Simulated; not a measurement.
# Pulling apart: 1-atom Ag bridge, between Ag (111) faces with pyramids, part 6 of 7

When does the contact break, and what does it conduct before?

DFT PBE, plane waves, PAW; relaxation of a junction, electrodes held but for their tips (the session's first sound run).

So far, conductance of the junction (G₀): step 3 (the open system, displacement 0 Å) 0.915; step 7 (displacement 0.6 Å) 0.911; step 9 (displacement 0.9 Å) 0.907; step 11 (displacement 1.2 Å) 0.590; step 13 (displacement 1.5 Å) 0.296.

### Step 15. Transmission, displacement 1.9 Å

This step: DFT PBE, plane waves, PAW; transmission of a junction between electrodes.

The transmission is computed for this geometry in the same way.

input.yaml reads:

```yaml
crystal:
  lattice:
    - [8.8034794258, 0.0, 0.0]
    - [4.4017397129, 7.6240368244, 0.0]
    - [0.0, 0.0, 28.4106797033]
  atoms:
    - { symbol: Ag, position: [0.722222222, 0.722222222, 0.0] }
    - { symbol: Ag, position: [0.722222222, 0.055555556, 0.0] }
    - { symbol: Ag, position: [0.722222222, 0.388888889, 0.0] }
    - { symbol: Ag, position: [0.055555556, 0.722222222, 0.0] }
    - { symbol: Ag, position: [0.0555555557, 0.0555555557, 0.0] }
    - { symbol: Ag, position: [0.0555555557, 0.3888888887, 0.0] }
    - { symbol: Ag, position: [0.388888889, 0.722222222, 0.0] }
    - { symbol: Ag, position: [0.3888888887, 0.0555555557, 0.0] }
    - { symbol: Ag, position: [0.388888889, 0.388888889, 0.0] }
    - { symbol: Ag, position: [0.8333333333, 0.8333333333, 0.084334611] }
    - { symbol: Ag, position: [0.833333333, 0.166666667, 0.084334611] }
    - { symbol: Ag, position: [0.833333333, 0.5, 0.084334611] }
    - { symbol: Ag, position: [0.166666667, 0.833333333, 0.084334611] }
    - { symbol: Ag, position: [0.1666666667, 0.1666666667, 0.084334611] }
    - { symbol: Ag, position: [0.166666667, 0.5, 0.084334611] }
    - { symbol: Ag, position: [0.5, 0.833333333, 0.084334611] }
    - { symbol: Ag, position: [0.5, 0.166666667, 0.084334611] }
    - { symbol: Ag, position: [0.5, 0.5, 0.084334611] }
    - { symbol: Ag, position: [0.9444444442, 0.9444444442, 0.168669221] }
    - { symbol: Ag, position: [0.944444444, 0.277777778, 0.168669221] }
    - { symbol: Ag, position: [0.9444444442, 0.6111111117, 0.168669221] }
    - { symbol: Ag, position: [0.277777778, 0.944444444, 0.168669221] }
    - { symbol: Ag, position: [0.277777778, 0.277777778, 0.168669221] }
    - { symbol: Ag, position: [0.277777778, 0.611111111, 0.168669221] }
    - { symbol: Ag, position: [0.6111111117, 0.9444444442, 0.168669221] }
    - { symbol: Ag, position: [0.611111111, 0.277777778, 0.168669221] }
    - { symbol: Ag, position: [0.611111111, 0.611111111, 0.168669221] }
    - { symbol: Ag, position: [0.3904567177, 0.3904567177, 0.248244655] }
    - { symbol: Ag, position: [0.7190865647, 0.3904567177, 0.248244655] }
    - { symbol: Ag, position: [0.3904567177, 0.7190865647, 0.248244655] }
    - { symbol: Ag, position: [0.5, 0.5, 0.3274164808] }
    - { symbol: Ag, position: [0.5, 0.5, 0.4197465389] }
    - { symbol: Ag, position: [0.5, 0.5, 0.5891944181] }
    - { symbol: Ag, position: [0.6097868744, 0.6097868744, 0.6672405772] }
    - { symbol: Ag, position: [0.2804262512, 0.6097868744, 0.6672405772] }
    - { symbol: Ag, position: [0.6097868744, 0.2804262512, 0.6672405772] }
    - { symbol: Ag, position: [0.388888889, 0.388888889, 0.746996166] }
    - { symbol: Ag, position: [0.388888889, 0.722222222, 0.746996166] }
    - { symbol: Ag, position: [0.3888888887, 0.0555555557, 0.746996166] }
    - { symbol: Ag, position: [0.722222222, 0.388888889, 0.746996166] }
    - { symbol: Ag, position: [0.722222222, 0.722222222, 0.746996166] }
    - { symbol: Ag, position: [0.722222222, 0.055555556, 0.746996166] }
    - { symbol: Ag, position: [0.0555555557, 0.3888888887, 0.746996166] }
    - { symbol: Ag, position: [0.055555556, 0.722222222, 0.746996166] }
    - { symbol: Ag, position: [0.0555555557, 0.0555555557, 0.746996166] }
    - { symbol: Ag, position: [0.5, 0.5, 0.831330779] }
    - { symbol: Ag, position: [0.5, 0.833333333, 0.831330779] }
    - { symbol: Ag, position: [0.5, 0.166666667, 0.831330779] }
    - { symbol: Ag, position: [0.833333333, 0.5, 0.831330779] }
    - { symbol: Ag, position: [0.8333333333, 0.8333333333, 0.831330779] }
    - { symbol: Ag, position: [0.833333333, 0.166666667, 0.831330779] }
    - { symbol: Ag, position: [0.166666667, 0.5, 0.831330779] }
    - { symbol: Ag, position: [0.166666667, 0.833333333, 0.831330779] }
    - { symbol: Ag, position: [0.1666666667, 0.1666666667, 0.831330779] }
    - { symbol: Ag, position: [0.611111111, 0.611111111, 0.915665389] }
    - { symbol: Ag, position: [0.6111111117, 0.9444444442, 0.915665389] }
    - { symbol: Ag, position: [0.611111111, 0.277777778, 0.915665389] }
    - { symbol: Ag, position: [0.9444444442, 0.6111111117, 0.915665389] }
    - { symbol: Ag, position: [0.9444444442, 0.9444444442, 0.915665389] }
    - { symbol: Ag, position: [0.944444444, 0.277777778, 0.915665389] }
    - { symbol: Ag, position: [0.277777778, 0.611111111, 0.915665389] }
    - { symbol: Ag, position: [0.277777778, 0.944444444, 0.915665389] }
    - { symbol: Ag, position: [0.277777778, 0.277777778, 0.915665389] }
kpoints:
  mp_grid: { grid: [4, 4, 1] }
scf:
  occupations: { method: fermi_dirac, width: 0.1 }
hamiltonian:
  xc: pbe
output:
  transmission:
    leads: [[54, 0]]
    e_range: [-0.42, 0.42]
    de: 0.035
    kmesh: [4, 4]
  write_potential: true
  write_density: true
  volumetric_format: npy
```

Launch:

```
> dft run input.yaml --threads 16 --pin off --max-ram 61440MiB --backend cuda --events-out ev --progress --plain --runs-dir out --max-vram 78GiB
```

Numbers of over 12 decimals in the logs are rounded to 6 here.

The program printed:

```text
[...]
Crystal: 63 atoms, lattice volume = 1906.869 Å³
Basis set: ecut = 420 eV, 37349 PW (Γ)
Bands: 719, of which v1, the nominal top of the filled ones, is band 599 counted from 1 (598 counted from 0)
Symmetry: 6 space group operations
[...]
k-points: 4 of 16 (time reversal used)
[...]
transmission: 144 of 144 steps passed
[...]
SCF converged after 9 iterations
[...]
--- Transmission ---
  basis      : 583 plane waves across, 36 finite elements along
  points     : 4, standing for a mesh of 4 x 4
  on the GPU : 4 of these points
[...]
filled         : 10.8 meV over the level at which it is neutral
    channels       : 7.687500e0 a spin
[...]
junction   : crystal 0 to crystal 0, -0.50 to 25.51 Å
    transmission   : 1.288837e-1 a spin
[...]
resistance     : 6.6010e-2 Ω µm² beyond half of each lead's own
```

Wall time 44 s (1 × NVIDIA GB200 with 16 threads of Arm Neoverse V2, shared host); peak memory 6.3 GiB.

The conductance is 0.129 G₀. The conductance is 0.44 times that of the last run that gave one. The lead's Hamiltonian steps by 26.9 meV, which the program calls too much for a lead. The largest term of the program's error estimate is 43 %, from the k-mesh.

### Step 16. Relaxation of the scattering region, displacement 2.4 Å

This step: DFT PBE, plane waves, PAW; relaxation of a junction, electrodes held but for their tips.

The electrodes are moved to a displacement of 2.4 Å, starting from the last relaxed geometry, with the added length put in thirds behind each tip atom and into one gap between the tips; the free atoms then relax.

The cell differs from the one that the last finished run ended in (c 28.411 → 28.911 Å).

input.yaml reads:

```yaml
crystal:
  lattice:
    - [8.8034794258, 0.0, 0.0]
    - [4.4017397129, 7.6240368244, 0.0]
    - [0.0, 0.0, 28.9106797033]
  atoms:
    - { symbol: Ag, position: [0.722222222, 0.722222222, 0.0] }
    - { symbol: Ag, position: [0.722222222, 0.055555556, 0.0] }
    - { symbol: Ag, position: [0.722222222, 0.388888889, 0.0] }
    - { symbol: Ag, position: [0.055555556, 0.722222222, 0.0] }
    - { symbol: Ag, position: [0.055555556, 0.055555556, 0.0] }
    - { symbol: Ag, position: [0.055555556, 0.388888889, 0.0] }
    - { symbol: Ag, position: [0.388888889, 0.722222222, 0.0] }
    - { symbol: Ag, position: [0.388888889, 0.055555556, 0.0] }
    - { symbol: Ag, position: [0.388888889, 0.388888889, 0.0] }
    - { symbol: Ag, position: [0.833333333, 0.833333333, 0.082876074] }
    - { symbol: Ag, position: [0.833333333, 0.166666667, 0.082876074] }
    - { symbol: Ag, position: [0.833333333, 0.5, 0.082876074] }
    - { symbol: Ag, position: [0.166666667, 0.833333333, 0.082876074] }
    - { symbol: Ag, position: [0.166666667, 0.166666667, 0.082876074] }
    - { symbol: Ag, position: [0.166666667, 0.5, 0.082876074] }
    - { symbol: Ag, position: [0.5, 0.833333333, 0.082876074] }
    - { symbol: Ag, position: [0.5, 0.166666667, 0.082876074] }
    - { symbol: Ag, position: [0.5, 0.5, 0.082876074] }
    - { symbol: Ag, position: [0.944444444, 0.944444444, 0.165752146] }
    - { symbol: Ag, position: [0.944444444, 0.277777778, 0.165752146] }
    - { symbol: Ag, position: [0.944444444, 0.611111112, 0.165752146] }
    - { symbol: Ag, position: [0.277777778, 0.944444444, 0.165752146] }
    - { symbol: Ag, position: [0.277777778, 0.277777778, 0.165752146] }
    - { symbol: Ag, position: [0.277777778, 0.611111111, 0.165752146] }
    - { symbol: Ag, position: [0.611111112, 0.944444444, 0.165752146] }
    - { symbol: Ag, position: [0.611111111, 0.277777778, 0.165752146] }
    - { symbol: Ag, position: [0.611111111, 0.611111111, 0.165752146] }
    - { symbol: Ag, position: [0.390456718, 0.390456718, 0.243951351] }
    - { symbol: Ag, position: [0.719086565, 0.390456718, 0.243951351] }
    - { symbol: Ag, position: [0.390456718, 0.719086565, 0.243951351] }
    - { symbol: Ag, position: [0.5, 0.5, 0.327518811] }
    - { symbol: Ag, position: [0.5, 0.5, 0.418252053] }
    - { symbol: Ag, position: [0.5, 0.5, 0.590534273] }
    - { symbol: Ag, position: [0.609786874, 0.609786874, 0.672995534] }
    - { symbol: Ag, position: [0.280426251, 0.609786874, 0.672995534] }
    - { symbol: Ag, position: [0.609786874, 0.280426251, 0.672995534] }
    - { symbol: Ag, position: [0.388888889, 0.388888889, 0.751371778] }
    - { symbol: Ag, position: [0.388888889, 0.722222222, 0.751371778] }
    - { symbol: Ag, position: [0.388888889, 0.055555556, 0.751371778] }
    - { symbol: Ag, position: [0.722222222, 0.388888889, 0.751371778] }
    - { symbol: Ag, position: [0.722222222, 0.722222222, 0.751371778] }
    - { symbol: Ag, position: [0.722222222, 0.055555556, 0.751371778] }
    - { symbol: Ag, position: [0.055555556, 0.388888889, 0.751371778] }
    - { symbol: Ag, position: [0.055555556, 0.722222222, 0.751371778] }
    - { symbol: Ag, position: [0.055555556, 0.055555556, 0.751371778] }
    - { symbol: Ag, position: [0.5, 0.5, 0.834247854] }
    - { symbol: Ag, position: [0.5, 0.833333333, 0.834247854] }
    - { symbol: Ag, position: [0.5, 0.166666667, 0.834247854] }
    - { symbol: Ag, position: [0.833333333, 0.5, 0.834247854] }
    - { symbol: Ag, position: [0.833333333, 0.833333333, 0.834247854] }
    - { symbol: Ag, position: [0.833333333, 0.166666667, 0.834247854] }
    - { symbol: Ag, position: [0.166666667, 0.5, 0.834247854] }
    - { symbol: Ag, position: [0.166666667, 0.833333333, 0.834247854] }
    - { symbol: Ag, position: [0.166666667, 0.166666667, 0.834247854] }
    - { symbol: Ag, position: [0.611111111, 0.611111111, 0.917123926] }
    - { symbol: Ag, position: [0.611111112, 0.944444444, 0.917123926] }
    - { symbol: Ag, position: [0.611111111, 0.277777778, 0.917123926] }
    - { symbol: Ag, position: [0.944444444, 0.611111112, 0.917123926] }
    - { symbol: Ag, position: [0.944444444, 0.944444444, 0.917123926] }
    - { symbol: Ag, position: [0.944444444, 0.277777778, 0.917123926] }
    - { symbol: Ag, position: [0.277777778, 0.611111111, 0.917123926] }
    - { symbol: Ag, position: [0.277777778, 0.944444444, 0.917123926] }
    - { symbol: Ag, position: [0.277777778, 0.277777778, 0.917123926] }
kpoints:
  mp_grid: { grid: [2, 2, 1] }
scf:
  occupations: { method: fermi_dirac, width: 0.1 }
hamiltonian:
  xc: pbe
relax:
  constraints:
    - { sites: [0, 1, 2, 3, 4, 5, 6, 7, 8, 9, 10, 11, 12, 13, 14, 15, 16, 17, 18, 19, 20, 21, 22, 23, 24, 25, 26, 36, 37, 38, 39, 40, 41, 42, 43, 44, 45, 46, 47, 48, 49, 50, 51, 52, 53, 54, 55, 56, 57, 58, 59, 60, 61, 62] }
  f_tol: 0.05
  max_steps: 45
```

The program printed:

```text
[...]
Crystal: 63 atoms, lattice volume = 1940.428 Å³
Basis set: ecut = 420 eV, 37939 PW (Γ), exchange–correlation on 120×120×400 points (8 copies of the dense FFT grid, shifted against one another)
Bands: 719, of which v1, the nominal top of the filled ones, is band 599 counted from 1 (598 counted from 0)
Symmetry: 6 space group operations
[...]
k-points: 2 of 4
[...]
- { symbol: Ag, position: [0.388889, 0.722222, 0.0] }
    - { symbol: Ag, position: [0.388889, 0.055556, 0.0] }
    - { symbol: Ag, position: [0.388888889, 0.388889, 0.0] }
    - { symbol: Ag, position: [0.833333, 0.833333, 0.082876] }
    - { symbol: Ag, position: [0.833333, 0.166666667, 0.082876] }
    - { symbol: Ag, position: [0.833333, 0.500000, 0.082876] }
[...]
- { symbol: Ag, position: [0.944444, 0.277778, 0.917124] }
    - { symbol: Ag, position: [0.277777778, 0.611111, 0.917124] }
    - { symbol: Ag, position: [0.277778, 0.944444, 0.917124] }
    - { symbol: Ag, position: [0.277777778, 0.277778, 0.917124] }
[key lines of the parts left out:]
SCF converged after 3 iterations
```

The job ended after 3.3 s (1 × NVIDIA GB200 with 16 threads; peak memory 1.6 GiB).

The largest force component on a free atom ends at 0.032 eV/Å, under the limit of 0.05. The apex atoms end 7.97 Å apart, and their nearest bridge atoms lie at 2.62 Å (Ag–Ag) and 5.35 Å (Ag–Ag).

### Step 17. Side by side

Times are for 1 × NVIDIA GB200 with 16 threads of Arm Neoverse V2, shared host. The series side by side:

| no. | displacement (Å) | energy at zero smearing less the lowest (eV) | time | memory (GiB) |
| --- | --- | --- | --- | --- |
| 1 | 0 | 0 | 3.3 s | 1.6 |
| 2 | 0.3 | 0.08542 | 3.9 s | 1.7 |
| 3 | 0.6 | 0.2238 | 3.9 s | 1.6 |
| 4 | 0.9 | 0.4016 | 5.6 s | 1.6 |
| 5 | 1.2 | 0.5763 | 8.9 s | 1.6 |
| 6 | 1.5 | 0.6384 | 8 s | 1.6 |
| 7 | 1.9 | 0.6735 | 3.4 s | 1.6 |
| 8 | 2.4 | 0.6901 | 3.3 s | 1.6 |

(Continued in part 7 of 7.)

[Logs are printed without paths, hosts, clocks, repeated set-up lines and the standing remarks that a program may print on its own settings, such as how far it seeks lower states.]

[Hosts, paths, dates, database ids (printed as entryN), source tags and the programs' standing remarks are cut or masked in the printed files.]
